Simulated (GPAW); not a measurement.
Entries from a set of simulations; values are calculated unless marked as measured.

```
A 8-layer slab of Ca(100): work function by functional and basis
1.0
     3.94566    0.00000    0.00000
     0.00000    3.94566    0.00000
     0.00000    0.00000   33.53000
Ca
8
Direct
  0.50000 0.50000 0.20877
  0.00000 0.00000 0.29198
  0.50000 0.50000 0.37519
  0.00000 0.00000 0.45840
  0.50000 0.50000 0.54212
  0.00000 0.00000 0.62498
  0.50000 0.50000 0.70686
  0.00000 0.00000 0.78607
# method: GPAW, PAW setups; slab in vacuum (and 2 further levels or steps)
# program: GPAW 26.7.0
# settings of one run: mode pw, cutoff 400 eV, PBE, k mesh (8, 8), fermi-dirac smearing, smearing width 0.1 eV, nbands 160, dipole on, probe 4.8 Å
# cost: 10 runs, 2.1 h in all on 1 thread of Intel Xeon 6975P-C (Granite Rapids), shared host (the runs of this entry)
# notes: The in-plane lattice was kept as typed, which isn’t the functional’s own and leaves some strain; spin-orbit coupling and temperature are left out.
# work function, upper and lower face: 2.768 and 2.787 eV
# dipole along the normal: 0.00167 e Å
```

[Logs are printed without paths, hosts, clocks, repeated set-up lines and the standing remarks that a program may print on its own settings, such as how far it seeks lower states.]

[Hosts, paths, dates, database ids (printed as entryN), source tags and the programs' standing remarks are cut or masked in the printed files.]
